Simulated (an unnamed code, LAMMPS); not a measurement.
# Site preference of a vacancy of B in glassy 44SiO2-44B2O3-6MgO-6CaO (mol %) (120 atoms), part 2 of 3

Aim: make a vacancy of B at several sites of glassy 44SiO2-44B2O3-6MgO-6CaO (mol %) (120 atoms), relax each, and compare their energies.

unnamed code; Kohn-Sham DFT, PBE, PAW (set soft_2), plane waves.

The cell: 14 Si, 28 B, 2 Mg, 2 Ca and 74 O. The quench rate of 50 K/ps is many orders above laboratory rates. The starting topology of bonds comes from the classical model. Only the Γ point is sampled, in a cell whose shortest periodic width is 11 Å.

So far. Step 2 (Single point at the start): The r.m.s. force at the start is 1.1 eV/Å. Step 3 (Relaxation): The relaxation converged after 22 steps, 12.0 eV below its start, with a largest force component of 0.050 eV/Å.

### Step 4. Single point at the relaxed geometry

One more single point at the end of the walk gives the fuller output and checks the residual forces.

Contents of input.yaml:

```yaml
crystal:
  lattice:
    - [11.30929, 0.0, 0.0]
    - [0.0, 11.30929, 0.0]
    - [0.0, 0.0, 11.30929]
  atoms:
    - { symbol: Si, position: [0.08296, 0.40464, 0.29669] }
    - { symbol: Si, position: [0.56849, 0.40063, 0.62281] }
    - { symbol: Si, position: [0.28005, 0.92704, 0.26977] }
    - { symbol: Si, position: [0.75516, 0.46373, 0.0404] }
    - { symbol: Si, position: [0.13011, 0.82935, 0.4765] }
    - { symbol: Si, position: [0.46034, 0.62274, 0.25341] }
    [... 108 atom lines left out ...]
    - { symbol: O, position: [0.60544, 0.79825, 0.72378] }
    - { symbol: O, position: [0.80903, 0.58657, 0.67103] }
    - { symbol: O, position: [0.25258, 0.82538, 0.17231] }
    - { symbol: O, position: [0.55419, 0.60441, 0.78875] }
    - { symbol: O, position: [0.81478, 0.19802, 0.19224] }
    - { symbol: O, position: [0.24978, 0.8846, 0.40887] }
kpoints:
  mp_grid: { grid: [1, 1, 1] }
hamiltonian:
  xc: pbe
scf:
  occupations: { method: gaussian, width: 0.05 }
output:
  forces: true
  stress: true
  populations: intrinsic
  dos:
    method: { smearing: { sigma: 0.1 } }
    de: 0.1
    projected: { site_lists: { B: [B], Ca: [Ca], Mg: [Mg], O: [O], Si: [Si] } }
  eigenvalues: true
  write_density: true
  write_potential: true
  volumetric_format: npy
  elf: true
```

Started as:

```console
$ dft run input.yaml --threads 4 --pin off --max-ram 8192MiB --backend cpu --events-out ev --progress --plain --runs-dir out
```

Numbers of over 12 decimals in the logs are rounded to 6 here.

The program printed:

```text
[...]
Crystal: 120 atoms, lattice volume = 1446.459 Å³
Basis set: ecut = 420 eV, 28353 PW (Γ), exchange–correlation on 160×160×160 points (8 copies of the dense FFT grid, shifted against one another)
Bands: 432, of which v1, the nominal top of the filled ones, is band 312 counted from 1 (311 counted from 0)
Symmetry: 1 space group operations
[...]
k-points: 1
[...]
SCF iter   1: F=—  HF=-62852.690893 eV  |F-HF|=—  |Δ(HF+E_count)|=         —  Δρ=3.01e-3  dr2=1.24e-1  ethr=1.77e-3  ⟨swp⟩=7.0  Hψ=2108  notcnv=0  defer=71
[...]
SCF iter   9: F=-62852.705099 eV  HF=-62852.705099 eV  |F-HF|=2.08e-8  |Δ(HF+E_count)|=   6.16e-8  Δρ=1.95e-6  dr2=5.33e-8  ethr=1.60e-11  ⟨swp⟩=19.0  Hψ=4080  notcnv=0
SCF 1 converged in 9 iterations: F = -62852.705099 eV  dr2 = 5.33e-8
[...]
SCF converged after 9 iterations
Free energy (F): -62852.705099 eV
[...]
Internal energy: -62852.705099 eV  (E = F + TS)
E sigma→0 (E₀):  -62852.705099 eV
Fermi energy:    5.091782 eV
[...]
--- Forces (eV/Å), atoms counted from 1 ---
  atom   1  Si     0.00657818     0.00243959    -0.00095328
  atom   2  Si     0.00250869    -0.01036532    -0.01953089
  atom   3  Si    -0.00098527     0.00083613    -0.01729669
  atom   4  Si     0.01756824     0.01758303     0.00353939
  atom   5  Si    -0.00940722     0.01756728    -0.01020986
  atom   6  Si     0.00028082     0.00171154     0.00689962
  atom   7  Si     0.00687930    -0.00763599     0.00862761
  atom   8  Si    -0.00992130     0.00652423     0.02902608
  atom   9  Si     0.01383969    -0.00477008    -0.00673211
  atom  10  Si    -0.00586860     0.00672376    -0.02465687
  atom  11  Si     0.01008920    -0.00006867     0.00203882
  atom  12  Si     0.01799671     0.00439223    -0.00860709
  atom  13  Si     0.01296942    -0.00444968    -0.00443360
  atom  14  Si     0.01511231     0.00419990     0.00856815
[...]
atom 119  O      0.00502132     0.00269408    -0.00205122
  atom 120  O     -0.00733515    -0.00584700     0.01669634
  max |Σ_I F_I| component: 6.01e-5 eV/Å
--- Stress (GPa, compression-positive) ---
        1.789291       0.296800      -0.099446
        0.296795       0.493949       0.763111
       -0.099455       0.763111       0.749213
  P = ⅓ Tr σ = 1.0108 GPa (10.108 kbar)
--- Band table (eV) ---
[...]
--- intrinsic populations: 120 sites ---
  site symbol       q [e]
     0     Si      2.2634
     1     Si      2.3099
     2     Si      2.2734
[...]
119      O      6.9495
  spilling = -0.000000 (of n_electrons = 624.000000)
```

Run time: 24 s. Hardware: 4 threads of Arm Neoverse V2, shared host; peak memory 2.1 GiB.

Read from the output:

| Quantity | Value |
| --- | --- |
| free energy | -62852.7051 eV |
| free energy per atom | -523.7725 eV/atom |
| SCF cycles | 9 |
| pressure | 1.011 GPa |
| r.m.s. force component | 0.00962 eV/Å |
| longest force | 0.05013 eV/Å |
| Fermi energy | 5.092 eV |
| gap (highest filled to lowest empty level) | 4.864 eV |

Intrinsic-atomic-orbital charges by element and coordination:

| element | coordination | atoms | mean charge (e) | spread | least | most |
| --- | --- | --- | --- | --- | --- | --- |
| B | all | 28 | 0.620 | 0.032 | 0.558 | 0.672 |
| B | 3 | 26 | 0.623 | 0.031 | 0.558 | 0.672 |
| B | 4 | 2 | 0.578 | 0.0046 | 0.573 | 0.583 |
| Ca | all | 2 | 1.80 | 0.007 | 1.80 | 1.81 |
| Ca | 5 | 1 | 1.81 | 0 | 1.81 | 1.81 |
| Ca | 8 | 1 | 1.80 | 0 | 1.80 | 1.80 |
| Mg | all | 2 | 1.67 | 0.0056 | 1.67 | 1.68 |
| Mg | 4 | 1 | 1.68 | 0 | 1.68 | 1.68 |
| Mg | 6 | 1 | 1.67 | 0 | 1.67 | 1.67 |
| O | all | 74 | -0.659 | 0.163 | -1.14 | -0.401 |
| O | 2 | 57 | -0.647 | 0.154 | -1.14 | -0.401 |
| O | 3 | 17 | -0.700 | 0.182 | -1.14 | -0.481 |
| Si | all | 14 | 1.75 | 0.0305 | 1.69 | 1.79 |

States in the cell by windows of 1 eV, zero at the Fermi level; the larger projections on atomic orbitals stand beside the total:

| from (eV) | to (eV) | total | O p | B p |
| --- | --- | --- | --- | --- |
| -10 | -9 | 37.7 | 26.8 | 5.5 |
| -9 | -8 | 34.4 | 25.0 | 4.7 |
| -8 | -7 | 30.3 | 22.3 | 5.0 |
| -7 | -6 | 47.0 | 37.1 | 5.4 |
| -6 | -5 | 64.2 | 55.9 | 3.1 |
| -5 | -4 | 85.9 | 80.3 | 1.6 |
| -4 | -3 | 61.0 | 58.3 | 0.7 |
| -3 | -2 | 22.3 | 21.3 | 0.3 |
| -2 | 2 | 0.0 | 0.0 | 0.0 |
| 2 | 3 | 4.1 | 0.4 | 1.6 |
| 3 | 4 | 25.2 | 3.2 | 11.0 |
| 4 | 5 | 42.9 | 5.8 | 15.9 |

Between -26 and -10 eV lie 221 more states.

The levels nearest the highest filled one (over half full), pooled over k-points and spins:

```
level less the highest filled one (eV)  occupation
                                -0.282           2
                                -0.203           2
                                -0.137           2
                               -0.0555           2
                               -0.0077           2
                                     0           2
                                  4.86           0
                                  5.19           0
                                  5.51           0
                                  5.59           0
                                  5.83           0
                                  5.90           0
```

Electrostatic potential energy in the ab plane at fractional z = 0.450, with atoms of Si and B and Ca and O within 0.2 Å of it. With pseudopotentials it is smooth inside the atoms' cores, unlike the true potential.

Ten even steps from '0' (-45 eV) to '9' (10 eV), each cell a mean:
```
75799999998888899998634789999999
53588887688888999999888999999999
86653563369999999999999999999999
98400156689999999999999999999999
98510158999999999999999999999999
98655678999988889999999999999999
98557899999864579999998899999999
99889999999863578999999999999999
99999999999887889999998889999999
99999999998889999999998887689999
99999998877788999999998862138999
99999998521268999999999973137889
89999987300047899999999998652258
99999987510258999999999999840038
99999998766688999999999999864368
99999999988899999999988788646899
99998889999999999999863126658999
99986568998888999999840003799999
99861016667545899999861015899999
97542024103424789999987557999999
95347676214776457999986114999999
98789999888887336999874114999999
99999999999888778998412468999999
99999999998888999997200489999999
```
Columns run along a (11.3 Å; values clipped at the 3rd and 97th percentile), rows up along b (11.3 Å). Atoms in or near the plane, at fractional coordinates: Si at (0.73, 0.26), B at (0.16, 0.21), B at (0.90, 0.43), B at (0.67, 0.02), Ca at (0.32, 0.47), O at (0.75, 0.11), O at (0.82, 0.53), O at (0.28, 0.16).

Valence density in the ab plane at fractional z = 0.450, with atoms of Si and B and Ca and O within 0.2 Å of it. It is the smooth field of the valence electrons, not physical close to the nuclei.

Values in e/Å³, 13 rows by 16 columns, each cell a mean:
```
2.1 1.0 0.2 0.4 0.6 0.2 0.1 0.0 0.0 0.2 0.4 0.2 0.0 0.0 0.0 0.3
0.9 0.7 0.4 1.6 2.0 0.3 0.1 0.1 0.1 0.1 0.1 0.1 0.0 0.0 0.0 0.2
0.2 0.6 0.3 0.4 0.3 0.1 0.1 0.4 0.3 0.1 0.1 0.2 0.1 0.0 0.0 0.0
0.5 1.8 0.6 0.1 0.0 0.2 0.7 0.5 0.1 0.1 0.3 0.7 0.2 0.0 0.0 0.0
0.1 0.4 0.1 0.0 0.0 0.2 0.7 0.4 0.1 0.0 0.1 0.2 0.2 0.2 0.0 0.0
0.1 0.1 0.1 0.1 0.2 0.3 0.1 0.1 0.0 0.1 0.1 0.2 1.8 3.1 0.4 0.1
0.4 0.1 0.1 0.2 2.5 4.0 0.6 0.0 0.0 0.1 0.1 0.1 1.4 2.6 0.7 0.5
0.2 0.1 0.1 0.1 1.4 2.3 0.4 0.0 0.0 0.0 0.0 0.0 0.2 0.6 0.6 0.5
0.0 0.1 0.3 0.2 0.1 0.1 0.2 0.1 0.0 0.1 0.1 0.2 0.6 1.8 0.9 0.1
0.1 0.3 0.7 0.4 0.3 0.3 0.3 0.1 0.0 0.1 0.2 0.2 0.4 0.6 0.2 0.0
0.8 1.7 0.7 1.4 4.3 1.7 0.6 0.6 0.2 0.0 0.2 1.0 1.1 0.2 0.0 0.1
0.8 1.5 0.4 0.5 1.8 0.7 0.7 2.7 0.8 0.1 0.4 3.3 3.8 0.3 0.0 0.1
0.3 0.2 0.1 0.0 0.1 0.1 0.2 0.5 0.2 0.2 0.5 0.9 0.5 0.1 0.0 0.1
```
Columns run along a (11.3 Å), rows up along b (11.3 Å). Atoms in or near the plane, at fractional coordinates: Si at (0.73, 0.26), B at (0.16, 0.21), B at (0.90, 0.43), B at (0.67, 0.02), Ca at (0.32, 0.47), O at (0.75, 0.11), O at (0.82, 0.53), O at (0.28, 0.16).

Filled and empty levels are parted by 4.86 eV (at Γ alone); a semilocal functional tends to put such gaps too low. In a disordered cell it changes from sample to sample, and tail or defect levels can set it. Mean intrinsic-atomic-orbital charges: B +0.62, Ca +1.80, Mg +1.67, O -0.66, Si +1.75 e. The largest share in the top eV of filled states is O p (97 % of the projected weight), and in the lowest eV of empty states B p (58 % of the projected weight).

### Step 5. Vacancy of B, site B40

The site has 3 bonded neighbours (O3) at 1.38 Å on average, by cutoffs that count no bonds between two metal atoms or like ions. The change is made in the relaxed cell and the atoms are relaxed again, with spin allowed.

Contents of input.yaml:

```yaml
crystal:
  lattice:
    - [11.30929, 0.0, 0.0]
    - [0.0, 11.30929, 0.0]
    - [0.0, 0.0, 11.30929]
  atoms:
    [... atom lines 1 to 36 left out ...]
    - { symbol: B, position: [0.60752, 0.50258, 0.83468] }
    - { symbol: B, position: [0.67237, 0.01735, 0.4502] }
    - { symbol: B, position: [0.44413, 0.36047, 0.25956] }
    - { symbol: B, position: [0.92369, 0.7666, 0.8553] }
    - { symbol: B, position: [0.09461, 0.63546, 0.31199] }
    - { symbol: Mg, position: [0.37397, 0.5379, 0.73665] }
    - { symbol: Mg, position: [0.93947, 0.70627, 0.10473] }
    [... atom lines 44 to 119 left out ...]
magnetization:
  spin_polarized: true
kpoints:
  mp_grid: { grid: [1, 1, 1] }
hamiltonian:
  xc: pbe
scf:
  occupations: { method: fermi_dirac, width: 0.025 }
  lower_state_search: "off"
output:
  forces: true
  eigenvalues: true
relax:
  f_tol: 0.05
  max_steps: 90
```

The program printed:

```text
[...]
Pseudopotentials: kind: paw
Pseudopotential: Si, paw, valence charge 4, recommended cutoff 420 eV (normal), Si.paw
Pseudopotential: B, paw, valence charge 3, recommended cutoff 420 eV (normal), B.paw
Pseudopotential: Mg, paw, valence charge 10, recommended cutoff 420 eV (normal), Mg.paw
Pseudopotential: Ca, paw, valence charge 10, recommended cutoff 420 eV (normal), Ca.paw
Pseudopotential: O, paw, valence charge 6, recommended cutoff 420 eV (normal), O.paw
[...]
Crystal: 119 atoms, lattice volume = 1446.459 Å³
Basis set: ecut = 420 eV, 28353 PW (Γ), exchange–correlation on 160×160×160 points (8 copies of the dense FFT grid, shifted against one another)
Bands: 431, of which v1, the nominal top of the filled ones, is band 311 counted from 1 (310 counted from 0)
Symmetry: 1 space group operations
Space group: P1 (ITA 1), of the structure as read, at distance tolerance 1.1e-4 Å
Magnetic group: BNS 1.1 (UNI 1), of the structure as read, at distance tolerance 1.1e-4 Å
k-points: 1
[...]
Initial density: superposition of atomic densities (chi_scale 0.1, normalization cell, long waves kept (reshape's long-wave potential 0.98 eV rms))
Starting moments: Σ|m| = 1.8 μB on 3 of 119 sites
Initial wavefunctions: pseudopotential atomic-orbital guess
[...]
SCF iter   1: F=—  HF=-62755.539752 eV  |F-HF|=—  |Δ(HF+E_count)|=         —  Δρ=7.61e-2 (↑7.61e-2 ↓7.17e-2)  dr2=6.19e2  dr2_m=5.40e-1  M=0.537 μB ∫|m|=0.887 μB  β_m=0.30  ethr=3.10e-3  ⟨swp⟩=9.5  Hψ=4728  notcnv=0  defer=223
preconditioner: auto → Resta (q_TF=auto, 2.370 Å⁻¹)  ε∞=3.0  [insulator: Δε(μ)=0.391 eV  Ē_g=16.718 eV  σ=0.025 eV  W_gap=0.52  n_scr=340 (ndim 8)  ℏωp=23.7 eV  f_vac=0.087  D(μ)=25.36/eV (n_scr^D=146)  ε∞_Penn≈3.0]
spin=Collinear: Resta preconditioning applied to the charge; magnetization (m = ρ↑ − ρ↓) channel mixes plain (no charge-response kernel on spin).
SCF iter   2: F=—  HF=-62721.599429 eV  |F-HF|=—  |Δ(HF+E_count)|=    3.39e1  Δρ=4.86e-2 (↑4.12e-2 ↓4.86e-2)  dr2=1.57e2  dr2_m=4.94e-1  M=0.006 μB ∫|m|=0.258 μB  β_m=0.30  ethr=3.10e-3  ⟨swp⟩=4.0  Hψ=2258  notcnv=0  defer=220
SCF iter   3: F=—  HF=-62696.872049 eV  |F-HF|=—  |Δ(HF+E_count)|=    2.47e1  Δρ=3.51e-2 (↑2.97e-2 ↓3.51e-2)  dr2=7.43e1  dr2_m=5.66e-1  M=0.996 μB ∫|m|=1.100 μB  β_m=0.30  ethr=3.10e-3  ⟨swp⟩=3.0  Hψ=1592  notcnv=0  defer=228
[...]
SCF iter   9: F=—  HF=-62686.127979 eV  |F-HF|=—  |Δ(HF+E_count)|=   5.20e-1  Δρ=1.40e-2 (↑1.03e-2 ↓1.40e-2)  dr2=8.72e0  dr2_m=2.10e-1  M=1.005 μB ∫|m|=1.105 μB  β_m=0.30  ethr=1.85e-3  ⟨swp⟩=2.5  Hψ=1062  notcnv=0  defer=222
Mixer restart at iter 9: flushing history
[...]
[... from here on, the SCF cycles and remarks between the steps are left out, and one step in 5 is shown ...]
relax step   2: F+E_penalty+E_count = -62686.21462458 eV  Δ(F+E_penalty+E_count) = -3.315e-1 eV  max|allowed force component| = 1.189e0 eV/Å  Δτ_max = 0.1761 Å  (18 SCF iters, dr2 threshold 1.00e-4 eV, accepted)
relax step   5: F+E_penalty+E_count = -62686.68067744 eV  Δ(F+E_penalty+E_count) = -4.780e-2 eV  max|allowed force component| = 4.859e-1 eV/Å  Δτ_max = 0.1104 Å  (23 SCF iters, dr2 threshold 2.44e-5 eV, accepted)
relax step  10: F+E_penalty+E_count = -62686.94484140 eV  Δ(F+E_penalty+E_count) = -1.077e-1 eV  max|allowed force component| = 3.452e-1 eV/Å  Δτ_max = 0.1949 Å  (21 SCF iters, dr2 threshold 6.41e-5 eV, accepted)
relax step  15: F+E_penalty+E_count = -62687.15959029 eV  Δ(F+E_penalty+E_count) = -1.082e-2 eV  max|allowed force component| = 2.558e-1 eV/Å  Δτ_max = 0.0827 Å  (25 SCF iters, accepted)
relax step  17: F+E_penalty+E_count = -62687.18160181 eV  Δ(F+E_penalty+E_count) = -8.932e-3 eV  max|allowed force component| = 7.392e-2 eV/Å  Δτ_max = 0.0241 Å  (19 SCF iters, dr2 threshold 3.70e-6 eV, accepted)
[...]
spin=Collinear: Resta preconditioning applied to the charge; magnetization (m = ρ↑ − ρ↓) channel mixes plain (no charge-response kernel on spin).
[...]
Step cancelled. What follows is not a result of the run: it is the report of the last solve that finished, which converged after 19 SCF iterations.
Magnetization: 2.9834 μB (311.9917 up, 309.0083 down)
Absolute magnetization: 3.2121 μB (∫|ρ↑−ρ↓|, with the PAW one-centre terms)
Spin contamination: 0.0147 ħ² per cell (⟨S²⟩ above its minimum at these occupations)
Per-site moments (μB) at R_I (Å): [(-6.427521348194006e-5, 0.658212), (-5.092074279917753e-5, 0.663143), (2.8130405785496042e-5, 0.661154), (0.000130969, 0.667993), (-6.461098718921806e-5, 0.659371), [...]
Free energy (F): -62687.181602 eV
Harris-Foulkes:  -62687.181603 eV  (|F-HF|=9.44e-7)
Internal energy: -62687.138542 eV  (E = F + TS)
E sigma→0 (E₀):  -62687.160072 eV
Entropy (-TS):   -0.043060 eV (-0.362 meV/atom)
Fermi energy:    2.434757 eV
--- Per-component energies (eV) ---
[...]
Σ components = -62687.181602   (vs F -62687.181602, Δ=0.00e0)
--- Forces (eV/Å), atoms counted from 1 ---
  atom   1  Si    -0.00374560    -0.00150994     0.01093430
  atom   2  Si    -0.02739805    -0.00271693     0.00134408
  atom   3  Si    -0.00865378    -0.02657300    -0.02156454
  atom   4  Si    -0.02348586     0.00242011     0.01849276
[...]
atom 119  O      0.00113907     0.00541056    -0.00644721
  max |Σ_I F_I| component: 4.91e-4 eV/Å
--- Band table (eV) ---
  k-point 0 ↑: bands = ["-70.9617", "-69.9774", "-37.7776", "-37.7467", [... 415 levels ...], "13.5097", "13.6070", "13.6369", "13.6865", "13.7129", "13.7606", "13.8174", "13.8341", "13.9016", "13.9333", "13.9795", "14.0126"]
  k-point 0 ↓: bands = ["-70.9615", "-69.9807", "-37.7774", "-37.7467", [... 415 levels ...], "13.5191", "13.6171", "13.6490", "13.6988", "13.7282", "13.7799", "13.8341", "13.8560", "13.9115", "13.9548", "13.9984", "14.0188"]
End of that report.
Error: SIGTERM received: cancelled by the caller after 14 completed SCF iterations
```

Wall time 17 min (4 threads); peak memory 3.5 GiB.

The relaxation was stopped at its limit after 17 steps, 1.30 eV below its start, with a largest force component of 0.074 eV/Å.

The surroundings of the place of the removed atom, after relaxation: 11 atoms, nearest first, with positions taken from that point. Atoms keep their numbers of the cell before the removal, where the removed atom was number 40.

```csv
atom,x,y,z,distance (Å),bonds
O101,-0.61,0.03,-1.06,1.22,1
O69,-0.24,-1.57,0.52,1.67,2
O95,1.53,0.72,0.56,1.78,2
Mg44,1.51,-1.13,-0.19,1.90,4
B33,-1.72,-0.54,-1.61,2.42,3
B34,1.50,2.05,0.42,2.57,3
O119,0.39,2.85,0.42,2.91,2
Si7,-1.18,-2.67,-0.19,2.93,4
O102,1.57,-1.50,-2.11,3.03,2
O56,-1.94,-1.92,-1.47,3.10,2
O63,-2.03,0.68,2.33,3.16,2
```

The column of bonds counts only the pairs O-B within 1.83 Å, O-Si within 2.08 Å, O-Ca within 2.93 Å, O-Mg within 2.48 Å; other neighbours, such as metal atoms beside each other in a compound, aren't counted, and periodic images can show an atom twice.

The largest move is 1.40 Å, by Mg44.

### Step 6. Vacancy of B, site B26

The site has 4 bonded neighbours (O4) at 1.47 Å on average. 

Input and log are left out; they have the form of those shown for this kind of step.

The job ended after 12 min (4 threads of Arm Neoverse V2, shared host; peak memory 3.5 GiB).

The relaxation was stopped at its limit after 17 steps, 1.07 eV below its start, with a largest force component of 0.25 eV/Å.

(Part 2 of 3 ends here.)

[Logs are printed without paths, hosts, clocks, repeated set-up lines and the standing remarks that a program may print on its own settings, such as how far it seeks lower states.]

[Hosts, paths, dates, database ids (printed as entryN), source tags and the programs' standing remarks are cut or masked in the printed files.]
